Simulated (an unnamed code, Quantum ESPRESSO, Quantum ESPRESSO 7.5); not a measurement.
# The work function of Cu(100), 5 layers, one monolayer of P on bridge sites, level by level

How much energy does it take to lift an electron out of Cu(100), 5 layers, one monolayer of P on bridge sites, and how far do the settings matter?

Method: plane-wave DFT, PBE, GBRV ultrasoft pseudopotentials (geometry and cross-check by the unnamed code with PAW datasets; geometry under PBE), in Quantum ESPRESSO 7.5.

### 1. The structure

The cell holds 6 atoms: 5 Cu and 1 P. Its edges and angles: a = 2.553 Å, b = 2.553 Å, c = 26.220 Å, α = 90.0°, β = 90.0°, γ = 90.0°. It derives from Cu. Vacuum lies along c.

### 2. Relaxation with the unnamed code

The geometry comes first, from a plane-wave PAW code, so that the later runs on this slab share one structure.

input.yaml reads:

```yaml
crystal:
  lattice:
    - [2.5526554801, 0.0, 0.0]
    - [0.0, 2.5526554801, 0.0]
    - [0.0, 0.0, 26.22]
  atoms:
    - { symbol: Cu, position: [0.0, 0.0, 0.3165522502] }
    - { symbol: Cu, position: [0.5, 0.5, 0.3853928299] }
    - { symbol: Cu, position: [0.0, 0.0, 0.4542334096] }
    - { symbol: Cu, position: [0.5, 0.5, 0.5230739893] }
    - { symbol: Cu, position: [0.0, 0.0, 0.591914569] }
    - { symbol: P, position: [0.5, 0.0, 0.6689803628] }
kpoints:
  mp_grid: { grid: [10, 10, 1] }
hamiltonian:
  xc: pbe
scf:
  occupations: { method: fermi_dirac, width: 0.1 }
  convergence: { dr2_threshold: 1.0e-08 }
efield:
  axis: 3
  dipole_correction: true
  ramp_position: 0.97
  ramp_width: 0.04
relax:
  f_tol: 0.01
  constraints: [{ sites: [0, 1, 2] }]
output:
  write_potential: true
  write_density: true
  volumetric_format: npy
```

The run is started by

```sh
$ dft run input.yaml --threads 4 --pin off --max-ram 8192MiB --backend cpu --events-out ev --progress --plain --runs-dir out
```

Numbers of over 12 decimals in the logs are rounded to 6 here.

Output:

```text
Engine: dft, aarch64-unknown-linux-gnu
Pseudopotentials: kind: paw
Pseudopotential: Cu, paw, valence charge 19, recommended cutoff 420 eV (normal), Cu.paw
Pseudopotential: P, paw, valence charge 5, recommended cutoff 420 eV (normal), P.paw
Functional definition: PBE
  parameter kappa = 0.804
  parameter beta = 0.066725
  exchange = pbe_x(kappa = kappa, mu = beta*pi^2/3)
  correlation = pbe_c(beta = beta)
Crystal: 6 atoms, lattice volume = 170.851 Å³
Basis set: ecut = 420 eV, 3371 PW (Γ), exchange–correlation on 36×36×360 points (8 copies of the dense FFT grid, shifted against one another)
Bands: 60, of which v1, the nominal top of the filled ones, is band 50 counted from 1 (49 counted from 0)
Symmetry: 4 space group operations
Space group: Pmm2 (ITA 25), of the structure as read, at distance tolerance 5.5e-5 Å
k-points: 36 of 100
Non-local potential: Cu, projectors of the file, l = 0: 3, l = 1: 2, l = 2: 3, l = 3: 1
Non-local potential: P, projectors of the file, l = 0: 2, l = 1: 2, l = 2: 2
PAW form: soft (Blöchl's): semilocal exchange-correlation on the pseudo side does not see the compensation charge
PAW one-centre angular grid: Cu, 590 points (default); XC on 64 Gauss nodes
PAW one-centre angular grid: P, 110 points (default); XC on 64 Gauss nodes
Initial density: superposition of atomic densities (neutral atoms: chi_scale 0, normalization atom), corrected by the library's trained network
Initial wavefunctions: pseudopotential atomic-orbital guess
Functional: x = pbe(κ = 0.804, μ = 0.219515), c = pbe(β = 0.066725)
SCF iter   1: F=—  HF=-33880.538199 eV  |F-HF|=—  |Δ(HF+E_count)|=         —  Δρ=4.14e-3  dr2=3.87e-1  ethr=1.77e-3  p=-0.022 e·Å  D=-2.29e-2 V/Å  ΔV_dip=0.60 eV  dr2_dipole=2.07e-1  V_vac-E_F(+/−)=5.00/4.40 eV  ⟨swp⟩=8.5  Hψ=9550  notcnv=0  defer=32
efield: sawtooth ramp at fractional position 0.9700 (set: `efield.ramp_position`, or a place that a band, a saddle search or an elastic batch's reference lends), width 0.0400; the density the first Hamiltonian is built on has a dipole p = -0.022 e·Å; the dipole correction subtracts the counter field D = -2.29e-2 V/Å, which shifts the + side's vacuum level by +0.60 eV against the − side's; the planar-averaged density in the ramp window peaks in size at 4.4e-5 e/Å³
preconditioner: auto → LDOS  [metal: Δε(μ)=0.041 eV  Ē_g=8.008 eV  σ=0.100 eV  W_gap=0.10  n_scr=32 (ndim 8)  ℏωp=22.0 eV  f_vac=0.533  D(μ)=2.34/eV (n_scr^D=12)  β→1.0]
SCF iter   2: F=—  HF=-33880.534969 eV  |F-HF|=—  |Δ(HF+E_count)|=   3.23e-3  Δρ=3.32e-3  dr2=3.57e-2  ethr=3.87e-4  p=-0.010 e·Å  D=-1.02e-2 V/Å  ΔV_dip=0.27 eV  dr2_dipole=7.88e-3  V_vac-E_F(+/−)=4.82/4.55 eV  ⟨swp⟩=2.3  Hψ=2753  notcnv=0  defer=83
SCF iter   3: F=—  HF=-33880.535819 eV  |F-HF|=—  |Δ(HF+E_count)|=   8.50e-4  Δρ=3.39e-3  dr2=1.16e-2  ethr=3.57e-5  p=-0.008 e·Å  D=-8.36e-3 V/Å  ΔV_dip=0.22 eV  dr2_dipole=1.30e-4  V_vac-E_F(+/−)=4.76/4.54 eV  ⟨swp⟩=2.1  Hψ=3374  notcnv=0  defer=83
SCF iter   4: F=—  HF=-33880.533213 eV  |F-HF|=—  |Δ(HF+E_count)|=   2.61e-3  Δρ=7.64e-4  dr2=7.20e-4  ethr=1.16e-5  p=-0.009 e·Å  D=-9.01e-3 V/Å  ΔV_dip=0.24 eV  dr2_dipole=5.92e-5  V_vac-E_F(+/−)=4.77/4.53 eV  ⟨swp⟩=2.1  Hψ=3289  notcnv=0  defer=83
SCF iter   5: F=—  HF=-33880.533114 eV  |F-HF|=—  |Δ(HF+E_count)|=   9.85e-5  Δρ=1.98e-4  dr2=6.72e-5  ethr=7.20e-7  p=-0.008 e·Å  D=-8.65e-3 V/Å  ΔV_dip=0.23 eV  dr2_dipole=1.25e-5  V_vac-E_F(+/−)=4.77/4.54 eV  ⟨swp⟩=2.8  Hψ=3278  notcnv=0  defer=83
SCF iter   6: F=—  HF=-33880.533142 eV  |F-HF|=—  |Δ(HF+E_count)|=   2.79e-5  Δρ=1.21e-4  dr2=3.32e-5  ethr=6.72e-8  p=-0.008 e·Å  D=-8.28e-3 V/Å  ΔV_dip=0.22 eV  dr2_dipole=1.36e-6  V_vac-E_F(+/−)=4.76/4.54 eV  ⟨swp⟩=2.0  Hψ=3512  notcnv=0  defer=83
SCF iter   7: F=—  HF=-33880.533148 eV  |F-HF|=—  |Δ(HF+E_count)|=   5.54e-6  Δρ=4.95e-5  dr2=5.75e-6  ethr=3.32e-8  p=-0.008 e·Å  D=-8.21e-3 V/Å  ΔV_dip=0.22 eV  dr2_dipole=3.24e-8  V_vac-E_F(+/−)=4.76/4.55 eV  ⟨swp⟩=2.2  Hψ=2712  notcnv=0  defer=83
SCF iter   8: F=—  HF=-33880.533143 eV  |F-HF|=—  |Δ(HF+E_count)|=   5.04e-6  Δρ=2.10e-5  dr2=9.76e-7  ethr=5.75e-9  p=-0.008 e·Å  D=-8.19e-3 V/Å  ΔV_dip=0.21 eV  dr2_dipole=9.25e-9  V_vac-E_F(+/−)=4.76/4.55 eV  ⟨swp⟩=2.2  Hψ=3109  notcnv=0  defer=78
SCF iter   9: F=—  HF=-33880.533143 eV  |F-HF|=—  |Δ(HF+E_count)|=   4.73e-7  Δρ=7.40e-6  dr2=1.78e-7  ethr=9.76e-10  p=-0.008 e·Å  D=-8.17e-3 V/Å  ΔV_dip=0.21 eV  dr2_dipole=1.78e-8  V_vac-E_F(+/−)=4.76/4.55 eV  ⟨swp⟩=2.0  Hψ=3029  notcnv=0  defer=78
SCF iter  10: F=—  HF=-33880.533143 eV  |F-HF|=—  |Δ(HF+E_count)|=   1.35e-7  Δρ=5.89e-6  dr2=5.08e-8  ethr=1.78e-10  p=-0.008 e·Å  D=-8.16e-3 V/Å  ΔV_dip=0.21 eV  dr2_dipole=4.17e-9  V_vac-E_F(+/−)=4.76/4.55 eV  ⟨swp⟩=2.0  Hψ=3086  notcnv=0  defer=78
SCF iter  11: F=-33880.533143 eV  HF=-33880.533143 eV  |F-HF|=3.89e-8  |Δ(HF+E_count)|=   2.60e-8  Δρ=2.20e-6  dr2=9.10e-9  ethr=1.00e-11  p=-0.008 e·Å  D=-8.16e-3 V/Å  ΔV_dip=0.21 eV  dr2_dipole=1.02e-10  V_vac-E_F(+/−)=4.76/4.55 eV  ⟨swp⟩=8.1  Hψ=15614  notcnv=0
SCF 1 converged in 11 iterations: F = -33880.533143 eV  dr2 = 9.10e-9
  greatest PAW one-centre occupation: 1.000 electrons in one spin orbital (limit 2), on the Cu atom at site 0 (counted from 0), in its partial waves of l = 0
relax step   1: F+E_penalty+E_count = -33880.53314344 eV  Δ(F+E_penalty+E_count) = +0.000e0 eV  max|allowed force component| = 2.044e-1 eV/Å  Δτ_max = 0.0000 Å  (11 SCF iters, accepted)
Initial density: handed on by an earlier stage of this run
Initial wavefunctions: those handed on with the density
iter 1 solved again at ethr=3.40e-6 eV; its pass at ethr=3.10e-3 eV (dr2=3.40e-3 eV) is discarded
SCF iter   1: F=—  HF=-33880.538142 eV  |F-HF|=—  |Δ(HF+E_count)|=         —  Δρ=1.78e-3  dr2=3.41e-3  ethr=3.40e-6  p=-0.008 e·Å  D=-8.16e-3 V/Å  ΔV_dip=0.21 eV  dr2_dipole=8.85e-5  V_vac-E_F(+/−)=4.76/4.55 eV  ⟨swp⟩=3.0  Hψ=7452  notcnv=0  defer=85
efield: sawtooth ramp at fractional position 0.9700 (set: `efield.ramp_position`, or a place that a band, a saddle search or an elastic batch's reference lends), width 0.0400; the density the first Hamiltonian is built on has a dipole p = -0.008 e·Å; the dipole correction subtracts the counter field D = -8.16e-3 V/Å, which shifts the + side's vacuum level by +0.21 eV against the − side's; the planar-averaged density in the ramp window peaks in size at 3.1e-5 e/Å³
preconditioner: auto → LDOS  [metal: Δε(μ)=0.036 eV  Ē_g=7.996 eV  σ=0.100 eV  W_gap=0.09  n_scr=32 (ndim 8)  ℏωp=22.0 eV  f_vac=0.531  D(μ)=2.68/eV (n_scr^D=14)  β→1.0]
[...]
SCF iter   5: F=—  HF=-33880.538760 eV  |F-HF|=—  |Δ(HF+E_count)|=   2.06e-4  Δρ=1.13e-4  dr2=2.68e-5  ethr=4.00e-7  p=-0.008 e·Å  D=-8.22e-3 V/Å  ΔV_dip=0.22 eV  dr2_dipole=2.06e-7  V_vac-E_F(+/−)=4.76/4.55 eV  ⟨swp⟩=2.1  Hψ=3882  notcnv=0  defer=84
SCF iter   6: F=—  HF=-33880.538740 eV  |F-HF|=—  |Δ(HF+E_count)|=   1.93e-5  Δρ=4.15e-5  dr2=1.85e-6  ethr=2.68e-8  p=-0.008 e·Å  D=-8.14e-3 V/Å  ΔV_dip=0.21 eV  dr2_dipole=9.86e-8  V_vac-E_F(+/−)=4.76/4.55 eV  ⟨swp⟩=2.7  Hψ=3548  notcnv=0  defer=84
SCF iter   7: F=—  HF=-33880.538756 eV  |F-HF|=—  |Δ(HF+E_count)|=   1.55e-5  Δρ=1.43e-5  dr2=3.42e-7  ethr=1.85e-9  p=-0.008 e·Å  D=-8.14e-3 V/Å  ΔV_dip=0.21 eV  dr2_dipole=5.97e-8  V_vac-E_F(+/−)=4.76/4.55 eV  ⟨swp⟩=2.4  Hψ=3312  notcnv=0  defer=84
SCF iter   8: F=—  HF=-33880.538756 eV  |F-HF|=—  |Δ(HF+E_count)|=   2.72e-7  Δρ=3.64e-6  dr2=1.98e-8  ethr=3.42e-10  p=-0.008 e·Å  D=-8.14e-3 V/Å  ΔV_dip=0.21 eV  dr2_dipole=6.14e-11  V_vac-E_F(+/−)=4.76/4.55 eV  ⟨swp⟩=2.0  Hψ=2992  notcnv=0  defer=84
SCF iter   9: F=—  HF=-33880.538756 eV  |F-HF|=—  |Δ(HF+E_count)|=   1.27e-7  Δρ=2.59e-6  dr2=1.10e-8  ethr=1.00e-11  p=-0.008 e·Å  D=-8.14e-3 V/Å  ΔV_dip=0.21 eV  dr2_dipole=1.91e-13  V_vac-E_F(+/−)=4.76/4.55 eV  ⟨swp⟩=9.3  Hψ=14826  notcnv=0
SCF iter  10: F=-33880.538756 eV  HF=-33880.538756 eV  |F-HF|=3.31e-9  |Δ(HF+E_count)|=   6.12e-8  Δρ=1.01e-6  dr2=3.29e-9  ethr=1.00e-11  p=-0.008 e·Å  D=-8.13e-3 V/Å  ΔV_dip=0.21 eV  dr2_dipole=1.59e-10  V_vac-E_F(+/−)=4.76/4.55 eV  ⟨swp⟩=8.6  Hψ=13592  notcnv=0
SCF 3 converged in 10 iterations: F = -33880.538756 eV  dr2 = 3.29e-9
relax step   3: F+E_penalty+E_count = -33880.53875618 eV  Δ(F+E_penalty+E_count) = -2.088e-3 eV  max|allowed force component| = 1.656e-2 eV/Å  Δτ_max = 0.0424 Å  (10 SCF iters, accepted)
SCF iter   1: F=—  HF=-33880.538773 eV  |F-HF|=—  |Δ(HF+E_count)|=         —  Δρ=1.35e-4  dr2=3.41e-5  ethr=2.09e-7  p=-0.008 e·Å  D=-8.13e-3 V/Å  ΔV_dip=0.21 eV  dr2_dipole=1.50e-6  V_vac-E_F(+/−)=4.76/4.55 eV  ⟨swp⟩=3.3  Hψ=4797  notcnv=0  defer=84
efield: sawtooth ramp at fractional position 0.9700 (set: `efield.ramp_position`, or a place that a band, a saddle search or an elastic batch's reference lends), width 0.0400; the density the first Hamiltonian is built on has a dipole p = -0.008 e·Å; the dipole correction subtracts the counter field D = -8.13e-3 V/Å, which shifts the + side's vacuum level by +0.21 eV against the − side's; the planar-averaged density in the ramp window peaks in size at 2.5e-5 e/Å³
preconditioner: auto → LDOS  [metal: Δε(μ)=0.016 eV  Ē_g=7.982 eV  σ=0.100 eV  W_gap=0.04  n_scr=32 (ndim 8)  ℏωp=22.0 eV  f_vac=0.530  D(μ)=2.69/eV (n_scr^D=14)  β→1.0]
SCF iter   2: F=—  HF=-33880.538774 eV  |F-HF|=—  |Δ(HF+E_count)|=   7.13e-7  Δρ=1.34e-4  dr2=1.80e-5  ethr=3.41e-8  p=-0.008 e·Å  D=-8.12e-3 V/Å  ΔV_dip=0.21 eV  dr2_dipole=3.29e-8  V_vac-E_F(+/−)=4.76/4.55 eV  ⟨swp⟩=2.0  Hψ=4279  notcnv=0  defer=84
SCF iter   3: F=—  HF=-33880.538763 eV  |F-HF|=—  |Δ(HF+E_count)|=   1.05e-5  Δρ=1.14e-4  dr2=1.52e-5  ethr=1.80e-8  p=-0.008 e·Å  D=-8.16e-3 V/Å  ΔV_dip=0.21 eV  dr2_dipole=8.56e-7  V_vac-E_F(+/−)=4.76/4.55 eV  ⟨swp⟩=2.4  Hψ=3905  notcnv=0  defer=84
SCF iter   4: F=—  HF=-33880.538782 eV  |F-HF|=—  |Δ(HF+E_count)|=   1.93e-5  Δρ=5.59e-5  dr2=3.81e-6  ethr=1.52e-8  p=-0.008 e·Å  D=-8.16e-3 V/Å  ΔV_dip=0.21 eV  dr2_dipole=2.21e-7  V_vac-E_F(+/−)=4.76/4.55 eV  ⟨swp⟩=2.0  Hψ=2387  notcnv=0  defer=84
SCF iter   5: F=—  HF=-33880.538773 eV  |F-HF|=—  |Δ(HF+E_count)|=   9.14e-6  Δρ=1.78e-5  dr2=5.44e-7  ethr=3.81e-9  p=-0.008 e·Å  D=-8.16e-3 V/Å  ΔV_dip=0.21 eV  dr2_dipole=5.78e-8  V_vac-E_F(+/−)=4.76/4.55 eV  ⟨swp⟩=2.0  Hψ=2997  notcnv=0  defer=84
SCF iter   6: F=—  HF=-33880.538773 eV  |F-HF|=—  |Δ(HF+E_count)|=   1.28e-7  Δρ=2.96e-6  dr2=1.99e-8  ethr=5.44e-10  p=-0.008 e·Å  D=-8.15e-3 V/Å  ΔV_dip=0.21 eV  dr2_dipole=1.09e-9  V_vac-E_F(+/−)=4.76/4.55 eV  ⟨swp⟩=2.0  Hψ=3305  notcnv=0  defer=84
SCF iter   7: F=-33880.538773 eV  HF=-33880.538773 eV  |F-HF|=6.07e-8  |Δ(HF+E_count)|=   1.26e-7  Δρ=1.59e-6  dr2=4.50e-9  ethr=1.00e-11  p=-0.008 e·Å  D=-8.15e-3 V/Å  ΔV_dip=0.21 eV  dr2_dipole=7.69e-10  V_vac-E_F(+/−)=4.76/4.55 eV  ⟨swp⟩=9.8  Hψ=15152  notcnv=0
SCF 4 converged in 7 iterations: F = -33880.538773 eV  dr2 = 4.50e-9
relax step   4: F+E_penalty+E_count = -33880.53877350 eV  Δ(F+E_penalty+E_count) = -1.732e-5 eV  max|allowed force component| = 4.058e-3 eV/Å  Δτ_max = 0.0029 Å  (7 SCF iters, accepted)
NSCF: frozen V_eff on 36 k-points
the band table was solved once a step of the walk had ended and its energy, with any forces and stress, was formed, with the checks that follow a solve (11076 applications of the Hamiltonian). They found nothing against the state; the energy, forces and stress were not computed again (output.eigenvalues in the input reference)
WARN: The output density's exchange-correlation potential varies sharply where the density is thin. Do not read a vacuum level from v_tot or v_xc, or from such a field of the output density. On a cell that repeats whose density bears no net charge and no dipole along the vacuum's axis use v_es (v_loc + v_h of the components); under efield.dipole_correction with no amplitude use v_es + v_field, which holds any externa [...]
SCF converged after 7 iterations
Free energy (F): -33880.538773 eV
Harris-Foulkes:  -33880.538773 eV  (|F-HF|=6.07e-8)
Internal energy: -33880.451271 eV  (E = F + TS)
E sigma→0 (E₀):  -33880.495022 eV
Entropy (-TS):   -0.087502 eV (-14.584 meV/atom)
Fermi energy:    4.116466 eV
Dipole field:    D = -0.008194 V/Å  (p = -0.007736 e·Å, saw-weighted, corrected)
Work function:   Φ+ = 4.7601 eV   Φ− = 4.5452 eV
Levels:          The Fermi level and band energies are counted from a zero that moves with the ramp; work functions are not
--- Per-component energies (eV) ---
  E_band       = -3005.270528
  E_kinetic    = 1567.005878
  E_local      = -261204.619270  (includes V_loc(G=0)·N_el)
  E_nonlocal   = 1985.489617
  E_hartree    = 128777.198975
  E_xc         = -506.925681
  E_vxc        = -635.479530  (∫ρ·V_xc dr)
  E_paw        = -8886.246728  (= ΣΔE_a)
  E_vpaw       = -2271.570062  (= ΣTr[D̂ρ^β])
  E_aug_tail   = 0.001377  (compensation charges beyond the density's cutoff)
  E_efield     = 0.000032  (sawtooth field / dipole correction)
  E_vefield    = -0.520401  (∫n·V_field dr)
  E_ewald      = 104387.644529
  E_smearing   = -0.087502  (= −TS)
  E_closure    = -0.000000  (closes the sum)
  Σ components = -33880.538773   (vs F -33880.538773, Δ=0.00e0)
--- Forces (eV/Å), atoms counted from 1 ---
  atom   1  Cu     0.00000000     0.00000000     0.12171519
  atom   2  Cu     0.00000000     0.00000000    -0.21615986
  atom   3  Cu     0.00000000     0.00000000     0.09457608
  atom   4  Cu     0.00000000     0.00000000    -0.00362228
  atom   5  Cu     0.00000000     0.00000000    -0.00058072
  atom   6  P      0.00000000     0.00000000     0.00405811
  max |Σ_I F_I| component: 1.35e-5 eV/Å
--- Band table (eV; the first three rows and the last of 36) ---
  k-point 0: bands = [... 46 lower, 2.4307, 2.6408, 2.6426, 2.6832, 2.7394, 4.7706, 7.6028, 8.4836, ... 6 higher]
  k-point 1: bands = [... 46 lower, 2.4016, 2.4123, 2.6023, 2.6818, 3.3133, 5.2396, 7.1505, 7.9347, ... 6 higher]
  k-point 2: bands = [... 46 lower, 2.3993, 2.5441, 2.6258, 2.6661, 4.1175, 4.3532, 6.2679, 8.5836, ... 6 higher]
  k-point 35: bands = [... 46 lower, 2.6982, 3.0657, 5.1813, 5.8522, 6.7109, 6.8678, 8.4613, 8.6408, ... 6 higher]
--- Relaxed structure (4 steps of the walk, 4 accepted, 0 SCFs on fresh bases) ---
  F+E_penalty+E_count = -33880.53877350 eV   max|allowed force component| = 4.058e-3 eV/Å
  atoms:
    - { symbol: Cu, position: [0.0, 0.0, 0.3165522502] }
    - { symbol: Cu, position: [0.5, 0.5, 0.3853928299] }
    - { symbol: Cu, position: [0.0, 0.0, 0.4542334096] }
    - { symbol: Cu, position: [0.5, 0.5, 0.523994] }
    - { symbol: Cu, position: [0.0, 0.0, 0.594601] }
    - { symbol: P, position: [0.5, 0.0, 0.671349] }
```

Wall time 39 s (4 threads of Arm Neoverse V2, shared host); peak memory 0.71 GiB; 2.5 min of CPU time.

The steps of the relaxation:

```tsv
step	energy less that of the first step (eV)	largest force component (eV/Å)
1	0.0000	0.2044
2	-0.0035	0.1303
3	-0.0056	0.0166
4	-0.0056	0.0041
```

The atoms that moved most (Å):

```tsv
atom	dx	dy	dz	length
Cu5	0.000	0.000	0.070	0.070
P6	0.000	0.000	0.062	0.062
Cu4	0.000	0.000	0.024	0.024
```

The relaxed structure:

```xyz
6
Lattice="2.5527 0.0000 0.0000 0.0000 2.5527 0.0000 0.0000 0.0000 26.2200" Properties=species:S:1:pos:R:3
Cu    0.0000    0.0000    8.3000
Cu    1.2763    1.2763   10.1050
Cu    0.0000    0.0000   11.9100
Cu    1.2763    1.2763   13.7391
Cu    0.0000    0.0000   15.5904
P     1.2763    0.0000   17.6028
```

 Held were the atoms numbered 1, 2 and 3; the forces quoted are those on the free ones.

Read from the output:

```
free energy                     : -33880.5388 eV
energy at zero smearing         : -33880.4950 eV
smearing term TS                : 0.08750 eV
Fermi energy                    : 4.116 eV
symmetry operations             : 4
work function of the upper face : 4.760 eV
work function of the lower face : 4.545 eV
dipole along the normal         : -0.007736 e·Å
```

(Part 1 of 7 ends here.)

[Logs are printed without paths, hosts, clocks, repeated set-up lines and the standing remarks that a program may print on its own settings, such as how far it seeks lower states.]

[Hosts, paths, dates, database ids (printed as entryN), source tags and the programs' standing remarks are cut or masked in the printed files.]

[Maps of the electrostatic potential energy from the unnamed code leave out the sawtooth potential of an applied field or a dipole correction, so their vacuum need not be flat; planar profiles and work functions include it.]
